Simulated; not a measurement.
## Puckered PAs monolayer in a perpendicular field

What dipole does a perpendicular field induce in the puckered PAs monolayer, and does the gap follow? A positive field points along +c.

Calculated with an electronic-structure code; plane-wave DFT, PBE-D3(BJ), built-in PAW, in the first sound run; inputs show where later runs differ.

### 1. The starting structure

The cell holds 4 atoms: 2 P and 2 As. Cell: a = 4.690 Å, b = 3.500 Å, c = 35.760 Å, α = 90.0°, β = 90.0°, γ = 90.0°. Vacuum lies along c.

### 2. Relaxing the slab

The starting cell is a guess, so the in-plane lattice and the atoms are relaxed first, with the slab cut off from its images along the normal.

input.yaml

```yaml
crystal:
  lattice:
    - [4.69, 0.0, 0.0]
    - [0.0, 3.5, 0.0]
    - [0.0, 0.0, 35.7600000002]
  atoms:
    - { symbol: P, position: [0.09, 0.0, 0.4670022371] }
    - { symbol: As, position: [0.41, 0.5, 0.4697986577] }
    - { symbol: As, position: [0.91, 0.0, 0.5302013423] }
    - { symbol: P, position: [0.59, 0.5, 0.5329977629] }
  periodic: [true, true, false]
kpoints:
  mp_grid: { grid: [8, 10, 1] }
hamiltonian:
  xc: pbe
  dispersion: d3bj
scf:
  occupations: { method: fermi_dirac, width: 0.05 }
  convergence: { dr2_threshold: 1.0e-09 }
relax:
  f_tol: 0.004
  max_steps: 90
  cell: {}
output:
  write_potential: true
  write_density: true
  volumetric_format: npy
```

On the command line:

```console
dft run input.yaml --threads 2 --pin off --max-ram 3072MiB --backend cpu --events-out ev --progress --plain --runs-dir out
```

Numbers of over 12 decimals in the logs are rounded to 6 here.

Output:

```text
Warning: relax.cell: scf.convergence.dr2_threshold = 1e-9 eV is looser than the 2.61832196871e-10 eV advised for a relaxation that steers and ends on the stress (1e-10 eV for each atom of the cell: 4, times the square of relax.cell.stress_2d_tol = 0.05 N/m over 12.4 Å (the atoms' height at the walk's start and 5 Å past either face), 4.045e-2 GPa, over a crystal's default 0.05). What an SCF threshold leaves in a stress goes as its square root, and in the free energy as the threshold itself, and one threshold admits the most on a small cell: [figures from the program's tests cut] Set scf.convergence.dr2_threshold to 2.61832196871e-10 eV or tighter. [rest of the remark cut]
Engine: dft, x86_64-unknown-linux-gnu
Pseudopotentials: kind: paw
Pseudopotential: P, paw, valence charge 5, recommended cutoff 420 eV (normal), P.paw
Pseudopotential: As, paw, valence charge 15, recommended cutoff 420 eV (normal), As.paw
Functional definition: PBE
  parameter kappa = 0.804
  parameter beta = 0.066725
  exchange = pbe_x(kappa = kappa, mu = beta*pi^2/3)
  correlation = pbe_c(beta = beta)
Crystal: 4 atoms, lattice volume = 587.000 Å³
Basis set: ecut = 420 eV, 11447 PW (Γ), exchange–correlation on 64×48×480 points (8 copies of the dense FFT grid, shifted against one another)
Bands: 24, of which v1, the nominal top of the filled ones, is band 20 counted from 1 (19 counted from 0)
Symmetry: 4 space group operations
Space group: Pmn21 (ITA 31), of the structure as read, at distance tolerance 8.4e-5 Å
k-points: 30 of 80 (time reversal used)
Non-local potential: P, projectors of the file, l = 0: 2, l = 1: 2, l = 2: 2
Non-local potential: As, projectors of the file, l = 0: 2, l = 1: 2, l = 2: 3, l = 3: 1
PAW form: soft (Blöchl's): semilocal exchange-correlation on the pseudo side does not see the compensation charge
PAW one-centre angular grid: P, 110 points (default); XC on 64 Gauss nodes
PAW one-centre angular grid: As, 590 points (default); XC on 64 Gauss nodes
Initial density: superposition of atomic densities (neutral atoms: chi_scale 0, normalization atom), corrected by the library's trained network
Initial wavefunctions: pseudopotential atomic-orbital guess
Functional: x = pbe(κ = 0.804, μ = 0.219515), c = pbe(β = 0.066725)
SCF iter   1: F=—  HF=-11224.177964 eV  |F-HF|=—  |Δ(HF+E_count)|=         —  Δρ=1.15e-3  dr2=1.70e-2  ethr=1.77e-3  ⟨swp⟩=11.1  Hψ=4571  notcnv=0
preconditioner: auto → Resta (q_TF=auto, 1.744 Å⁻¹)  ε∞=1.6  [insulator: Δε(μ)=0.731 eV  Ē_g=8.549 eV  σ=0.050 eV  W_gap=1.00  n_scr=44 (ndim 8)  ℏωp=6.9 eV  f_vac=0.814  D(μ)=0.00/eV (n_scr^D=0)  ε∞_Penn≈1.6  vacuum switching on, ρ_ref=5.3e-3 e/Å³]
SCF iter   2: F=—  HF=-11224.176178 eV  |F-HF|=—  |Δ(HF+E_count)|=   1.79e-3  Δρ=4.68e-4  dr2=1.60e-3  ethr=4.25e-5  ⟨swp⟩=3.6  Hψ=1868  notcnv=0
SCF iter   3: F=—  HF=-11224.176204 eV  |F-HF|=—  |Δ(HF+E_count)|=   2.62e-5  Δρ=2.22e-4  dr2=1.83e-4  ethr=4.00e-6  ⟨swp⟩=3.0  Hψ=1290  notcnv=0
SCF iter   4: F=—  HF=-11224.176388 eV  |F-HF|=—  |Δ(HF+E_count)|=   1.83e-4  Δρ=7.70e-5  dr2=3.04e-5  ethr=4.59e-7  ⟨swp⟩=3.4  Hψ=1587  notcnv=0
SCF iter   5: F=—  HF=-11224.176414 eV  |F-HF|=—  |Δ(HF+E_count)|=   2.68e-5  Δρ=2.23e-5  dr2=2.81e-6  ethr=7.60e-8  ⟨swp⟩=3.2  Hψ=1606  notcnv=0
SCF iter   6: F=—  HF=-11224.176446 eV  |F-HF|=—  |Δ(HF+E_count)|=   3.21e-5  Δρ=4.67e-6  dr2=1.43e-7  ethr=7.04e-9  ⟨swp⟩=2.6  Hψ=1116  notcnv=0
SCF iter   7: F=—  HF=-11224.176446 eV  |F-HF|=—  |Δ(HF+E_count)|=   7.96e-8  Δρ=1.48e-6  dr2=1.08e-8  ethr=3.58e-10  ⟨swp⟩=3.2  Hψ=1252  notcnv=0
SCF iter   8: F=-11224.176447 eV  HF=-11224.176447 eV  |F-HF|=2.74e-9  |Δ(HF+E_count)|=   2.60e-8  Δρ=3.48e-7  dr2=5.86e-10  ethr=2.50e-12  ⟨swp⟩=9.8  Hψ=6086  notcnv=0
SCF 1 converged in 8 iterations: F = -11224.176447 eV  dr2 = 5.86e-10
  greatest PAW one-centre occupation: 0.999 electrons in one spin orbital (limit 2), on the As atom at site 1 (counted from 0), in its partial waves of l = 2
relax step   1: F+E_penalty+E_count = -11224.17644651 eV  Δ(F+E_penalty+E_count) = +0.000e0 eV  max|allowed force component| = 1.037e0 eV/Å  Δτ_max = 0.0000 Å  P = +0.952 N/m  Ω = 587.000 Å³  fix = [c, alpha, beta]  reactions: c +0.000 N/m  (8 SCF iters, accepted)
Crystal: 4 atoms, lattice volume = 566.864 Å³
Basis set: ecut = 420 eV, 11127 PW (Γ), exchange–correlation on 64×48×480 points (8 copies of the dense FFT grid, shifted against one another)
Initial density: handed on by an earlier stage of this run
Initial wavefunctions: those handed on with the density
iter 1 solved again at ethr=5.95e-5 eV; its pass at ethr=3.10e-3 eV (dr2=2.38e-2 eV) is discarded
SCF iter   1: F=—  HF=-11224.293745 eV  |F-HF|=—  |Δ(HF+E_count)|=         —  Δρ=2.42e-3  dr2=2.45e-2  ethr=5.95e-5  ⟨swp⟩=2.6  Hψ=5567  notcnv=0
preconditioner: auto → Resta (q_TF=auto, 1.754 Å⁻¹)  ε∞=1.7  [insulator: Δε(μ)=0.714 eV  Ē_g=8.494 eV  σ=0.050 eV  W_gap=1.00  n_scr=44 (ndim 8)  ℏωp=7.0 eV  f_vac=0.810  D(μ)=0.00/eV (n_scr^D=0)  ε∞_Penn≈1.7  vacuum switching on, ρ_ref=5.2e-3 e/Å³]
SCF iter   2: F=—  HF=-11224.289422 eV  |F-HF|=—  |Δ(HF+E_count)|=   4.32e-3  Δρ=1.22e-3  dr2=4.48e-3  ethr=5.95e-5  ⟨swp⟩=2.0  Hψ=1046  notcnv=0
SCF iter   3: F=—  HF=-11224.289784 eV  |F-HF|=—  |Δ(HF+E_count)|=   3.62e-4  Δρ=3.54e-4  dr2=7.46e-4  ethr=1.12e-5  ⟨swp⟩=3.0  Hψ=1356  notcnv=0
SCF iter   4: F=—  HF=-11224.289687 eV  |F-HF|=—  |Δ(HF+E_count)|=   9.76e-5  Δρ=1.04e-4  dr2=5.68e-5  ethr=1.86e-6  ⟨swp⟩=2.9  Hψ=1081  notcnv=0
SCF iter   5: F=—  HF=-11224.289678 eV  |F-HF|=—  |Δ(HF+E_count)|=   8.63e-6  Δρ=2.78e-5  dr2=8.96e-6  ethr=1.42e-7  ⟨swp⟩=3.0  Hψ=1485  notcnv=0
SCF iter   6: F=—  HF=-11224.289675 eV  |F-HF|=—  |Δ(HF+E_count)|=   3.17e-6  Δρ=7.47e-6  dr2=4.61e-7  ethr=2.24e-8  ⟨swp⟩=2.8  Hψ=1433  notcnv=0
SCF iter   7: F=—  HF=-11224.289704 eV  |F-HF|=—  |Δ(HF+E_count)|=   2.93e-5  Δρ=2.69e-6  dr2=5.61e-8  ethr=1.15e-9  ⟨swp⟩=3.3  Hψ=1572  notcnv=0
SCF iter   8: F=—  HF=-11224.289704 eV  |F-HF|=—  |Δ(HF+E_count)|=   1.60e-9  Δρ=8.08e-7  dr2=3.52e-9  ethr=1.40e-10  ⟨swp⟩=2.7  Hψ=1382  notcnv=0
SCF iter   9: F=-11224.289704 eV  HF=-11224.289704 eV  |F-HF|=7.13e-10  |Δ(HF+E_count)|=   1.51e-9  Δρ=1.79e-7  dr2=1.60e-10  ethr=2.50e-12  ⟨swp⟩=11.8  Hψ=5569  notcnv=0
SCF 2 converged in 9 iterations: F = -11224.289704 eV  dr2 = 1.60e-10
  greatest PAW one-centre occupation: 0.999 electrons in one spin orbital (limit 2), on the As atom at site 2 (counted from 0), in its partial waves of l = 2
[...]
relax step   5: F+E_penalty+E_count = -11224.32830668 eV  Δ(F+E_penalty+E_count) = -6.097e-3 eV  max|allowed force component| = 4.397e-2 eV/Å  Δτ_max = 0.0306 Å  P = -0.308 N/m  Ω = 567.940 Å³  energy of the carried Pulay correction = +3.619e-4 eV  fix = [c, alpha, beta]  reactions: c -0.000 N/m  (8 SCF iters, accepted)
relax step   6: F+E_penalty+E_count = -11224.33206639 eV  Δ(F+E_penalty+E_count) = -3.760e-3 eV  max|allowed force component| = 7.164e-2 eV/Å  Δτ_max = 0.0181 Å  P = +0.019 N/m  Ω = 558.797 Å³  energy of the carried Pulay correction = +5.398e-4 eV  fix = [c, alpha, beta]  reactions: c -0.000 N/m  (8 SCF iters, accepted)
relax step   7: F+E_penalty+E_count = -11224.33392160 eV  Δ(F+E_penalty+E_count) = -1.855e-3 eV  max|allowed force component| = 9.174e-3 eV/Å  Δτ_max = 0.0253 Å  P = -0.009 N/m  Ω = 554.948 Å³  energy of the carried Pulay correction = +6.156e-4 eV  fix = [c, alpha, beta]  reactions: c -0.000 N/m  (8 SCF iters, accepted)
relax step   8: F+E_penalty+E_count = -11224.33418415 eV  Δ(F+E_penalty+E_count) = -2.626e-4 eV  max|allowed force component| = 8.643e-3 eV/Å  Δτ_max = 0.0152 Å  P = +0.011 N/m  Ω = 552.761 Å³  energy of the carried Pulay correction = +6.589e-4 eV  fix = [c, alpha, beta]  reactions: c +0.000 N/m  (7 SCF iters, accepted)
relax step   9: F+E_penalty+E_count = -11224.33424031 eV  Δ(F+E_penalty+E_count) = -5.616e-5 eV  max|allowed force component| = 8.109e-3 eV/Å  Δτ_max = 0.0035 Å  P = -0.018 N/m  Ω = 552.007 Å³  energy of the carried Pulay correction = +6.738e-4 eV  fix = [c, alpha, beta]  reactions: c -0.000 N/m  (6 SCF iters, accepted)
relax step  10: F+E_penalty+E_count = -11224.33424097 eV  Δ(F+E_penalty+E_count) = -6.607e-7 eV  max|allowed force component| = 4.137e-3 eV/Å  Δτ_max = 0.0021 Å  P = +0.006 N/m  Ω = 552.330 Å³  energy of the carried Pulay correction = +6.674e-4 eV  fix = [c, alpha, beta]  reactions: c +0.000 N/m  (6 SCF iters, accepted)
relax step  11: F+E_penalty+E_count = -11224.33424576 eV  Δ(F+E_penalty+E_count) = -4.789e-6 eV  max|allowed force component| = 1.408e-4 eV/Å  Δτ_max = 0.0008 Å  P = -0.001 N/m  Ω = 552.299 Å³  energy of the carried Pulay correction = +6.680e-4 eV  fix = [c, alpha, beta]  reactions: c -0.000 N/m  (5 SCF iters, accepted)
Basis set: ecut = 420 eV, 10775 PW (Γ), exchange–correlation on 60×48×480 points (8 copies of the dense FFT grid, shifted against one another)
Initial wavefunctions: pseudopotential atomic-orbital guess (no wavefunctions were taken with the density)
iter 1 solved again at ethr=1.41e-6 eV; its pass at ethr=3.10e-3 eV (dr2=5.65e-4 eV) is discarded
SCF iter   1: F=—  HF=-11224.333777 eV  |F-HF|=—  |Δ(HF+E_count)|=         —  Δρ=1.50e-5  dr2=3.00e-7  ethr=1.41e-6  ⟨swp⟩=4.9  Hψ=7002  notcnv=0
eigensolver tolerance schedule: the retry pair's looser diagonalisation over-reported the residual by 1882.91 of it (diagonalisation noise at 6.03 of the residual, at the tolerance the schedule requests for it); recorded, not acted on — ethr = c·dr2/N_el stays at c = 1.0e-1
preconditioner: auto → Resta (q_TF=auto, 1.761 Å⁻¹)  ε∞=1.7  [insulator: Δε(μ)=0.585 eV  Ē_g=8.516 eV  σ=0.050 eV  W_gap=0.99  n_scr=42 (ndim 8)  ℏωp=7.1 eV  f_vac=0.812  D(μ)=0.00/eV (n_scr^D=0)  ε∞_Penn≈1.7  vacuum switching on, ρ_ref=5.3e-3 e/Å³]
SCF iter   2: F=—  HF=-11224.333801 eV  |F-HF|=—  |Δ(HF+E_count)|=   2.41e-5  Δρ=7.44e-6  dr2=9.02e-8  ethr=7.49e-10  ⟨swp⟩=4.6  Hψ=2271  notcnv=0
SCF iter   3: F=—  HF=-11224.333805 eV  |F-HF|=—  |Δ(HF+E_count)|=   4.40e-6  Δρ=2.70e-6  dr2=6.52e-8  ethr=2.26e-10  ⟨swp⟩=2.6  Hψ=1382  notcnv=0
SCF iter   4: F=—  HF=-11224.333805 eV  |F-HF|=—  |Δ(HF+E_count)|=   1.94e-7  Δρ=1.17e-6  dr2=2.39e-9  ethr=1.63e-10  ⟨swp⟩=2.9  Hψ=1117  notcnv=0
SCF iter   5: F=—  HF=-11224.333805 eV  |F-HF|=—  |Δ(HF+E_count)|=   2.18e-7  Δρ=2.49e-7  dr2=5.97e-10  ethr=2.50e-12  ⟨swp⟩=15.3  Hψ=6361  notcnv=0
SCF iter   6: F=-11224.333805 eV  HF=-11224.333805 eV  |F-HF|=1.65e-9  |Δ(HF+E_count)|=   3.34e-9  Δρ=5.31e-8  dr2=1.56e-11  ethr=1.49e-12  ⟨swp⟩=9.0  Hψ=4517  notcnv=0
SCF 12 converged in 6 iterations: F = -11224.333805 eV  dr2 = 1.56e-11
relax step  12: F+E_penalty+E_count = -11224.33380542 eV  Δ(F+E_penalty+E_count) = +4.403e-4 eV  max|allowed force component| = 1.911e-4 eV/Å  Δτ_max = 0.0000 Å  P = -0.004 N/m  Ω = 552.299 Å³  fix = [c, alpha, beta]  reactions: c -0.000 N/m  stress off target by 5.73e-3 N/m on what of the cell is left free  SCF on the basis re-selected at this cell (its energy is not comparable with the rows above)  (6 SCF iters)
basis re-selected at this cell: Δ(F+E_penalty+E_count) = +4.403e-4 eV, ΔP = -0.003 N/m vs the last step (what re-selecting the basis moved, of the pressure what is left beyond the Pulay correction that the steps carried, after the strain that the cell walked since its last selection, with what the two solves' SCF thresholds leave and, on support functions, any second-order correction that the steps lacked; it is no measure of the basis error at this ecutwfc). The dense FFT grid was sized anew with the basis: this SCF ran on 30×24×240 points, the steps before it on 32×24×240, so part of this shift can come from that change (see relax.cell in the input reference). [rest of the remark cut]
SCF converged after 6 iterations
Free energy (F): -11224.333805 eV
Harris-Foulkes:  -11224.333805 eV  (|F-HF|=1.65e-9)
Internal energy: -11224.333720 eV  (E = F + TS)
E sigma→0 (E₀):  -11224.333763 eV
Entropy (-TS):   -0.000085 eV (-0.021 meV/atom)
Fermi energy:    -4.135370 eV
--- Per-component energies (eV) ---
  E_band       = -1018.829209
  E_kinetic    = 343.347295
  E_local      = -73977.291116  (includes V_loc(G=0)·N_el)
  E_nonlocal   = -1272.811271
  E_hartree    = 36857.900253
  E_xc         = -279.948304
  E_vxc        = -277.885742  (∫ρ·V_xc dr)
  E_paw        = -4808.409510  (= ΣΔE_a)
  E_vpaw       = 450.011100  (= ΣTr[D̂ρ^β])
  E_aug_tail   = 0.000023  (compensation charges beyond the density's cutoff)
  E_ewald      = 31913.901104
  E_disp       = -1.022195  (pairwise vdW)
  E_smearing   = -0.000085  (= −TS)
  E_closure    = -0.000000  (closes the sum)
  Σ components = -11224.333805   (vs F -11224.333805, Δ=0.00e0)
--- Forces (eV/Å), atoms counted from 1 ---
  atom   1  P     -0.00001669    -0.00000000    -0.00019106
  atom   2  As     0.00001669     0.00000000    -0.00000558
  atom   3  As     0.00001669     0.00000000     0.00000558
  atom   4  P     -0.00001669    -0.00000000     0.00019106
  max |Σ_I F_I| component: 7.85e-9 eV/Å
--- 2D stress c σ (N/m, compression-positive) ---
       -0.005732      -0.000000       0.000000
       -0.000000      -0.002843       0.000000
        0.000000       0.000000      -0.000000
  P = ½ c Tr σ = -0.0043 N/m
--- Band table (eV; the first three rows and the last of 30) ---
  k-point 0: bands = [... 16 lower, -7.8491, -6.4137, -6.0996, -4.7209, -3.8521, -2.8360, -1.9582, -1.1452]
  k-point 1: bands = [... 16 lower, -8.2248, -6.5046, -6.3155, -4.7877, -3.7673, -2.0721, -1.7804, -1.3310]
  k-point 2: bands = [... 16 lower, -8.4622, -6.9097, -6.1763, -5.0452, -3.4970, -2.8043, -1.2520, -0.7121]
  k-point 29: bands = [... 16 lower, -9.0410, -9.0410, -6.1624, -6.1624, -2.0532, -2.0532, 0.1249, 0.1249]
  the weakly bound empty levels are not read free of the cell's end (no_gap_told)
--- Relaxed structure (11 steps of the walk, 11 accepted, 1 SCFs on fresh bases) ---
  F+E_penalty+E_count = -11224.33380542 eV   max|allowed force component| = 1.911e-4 eV/Å   (the final SCF, on the basis selected at the relaxed cell)
  cell:  # Å, volume = 552.2989 Å³
    - [4.386975, 0, 0]
    - [0, 3.520558, 0]
    - [0, 0, 35.7600000002]
  atoms:
    - { symbol: P, position: [0.069186, 0, 0.470707] }
    - { symbol: As, position: [0.430814, 0.500000, 0.465483] }
    - { symbol: As, position: [0.930814, 0, 0.534517] }
    - { symbol: P, position: [0.569186, 0.500000, 0.529293] }
```

It took 4.2 min on 2 threads of Intel Xeon Platinum 8375C at 2.90GHz (Ice Lake), shared host; peak memory 0.89 GiB.

Relaxation path:

```
step  energy less that of the first step (eV)  largest force component (eV/Å)  volume (Å³)
   1                                   0.0000                          1.0367       587.00
   2                                  -0.1133                          0.2358       566.86
   3                                  -0.1327                          0.1227       570.87
   4                                  -0.1458                          0.0876       571.51
   5                                  -0.1519                          0.0440       567.94
   6                                  -0.1556                          0.0716       558.80
   7                                  -0.1575                          0.0092       554.95
   8                                  -0.1577                          0.0086       552.76
   9                                  -0.1578                          0.0081       552.01
  10                                  -0.1578                          0.0041       552.33
  11                                  -0.1578                          0.0001       552.30
 12*                                  -0.1574                          0.0002       552.30
```

Relaxation steps marked * repeat the geometry before them on a plane-wave basis chosen anew for their cell, so energy and pressure can jump there.

Forces are held to the 4 operations that the run works with; a distortion that breaks them can't arise in this run.

```
cell as run  before  after  change
      a (Å)   4.690  4.387  -6.5 %
      b (Å)   3.500  3.521  +0.6 %
```

The atoms that moved most (Å, along periodic axes as changes of fractional coordinates times the final cell, across vacuum about the mean position):

```
atom      dx     dy      dz  length
 As2   0.091  0.000  -0.154   0.179
 As3   0.091  0.000   0.154   0.179
  P4  -0.091  0.000  -0.132   0.161
  P1  -0.091  0.000   0.132   0.161
```

Final coordinates:

```xyz
4
Lattice="4.3870 0.0000 0.0000 0.0000 3.5206 0.0000 0.0000 0.0000 35.7600" Properties=species:S:1:pos:R:3
P     0.3035    0.0000   16.8325
As    1.8900    1.7603   16.6457
As    4.0835    0.0000   19.1143
P     2.4970    1.7603   18.9275
```

The lattice constant a goes from 4.690 to 4.387 Å.

[end of part 1 of 4]

[Logs are printed without paths, hosts, clocks, repeated set-up lines and the standing remarks that a program may print on its own settings, such as how far it seeks lower states.]

[Hosts, paths, dates, database ids (printed as entryN), source tags and the programs' standing remarks are cut or masked in the printed files.]

[Maps of the electrostatic potential energy from the program leave out the sawtooth potential of an applied field or a dipole correction, so their vacuum need not be flat; planar profiles and work functions include it.]
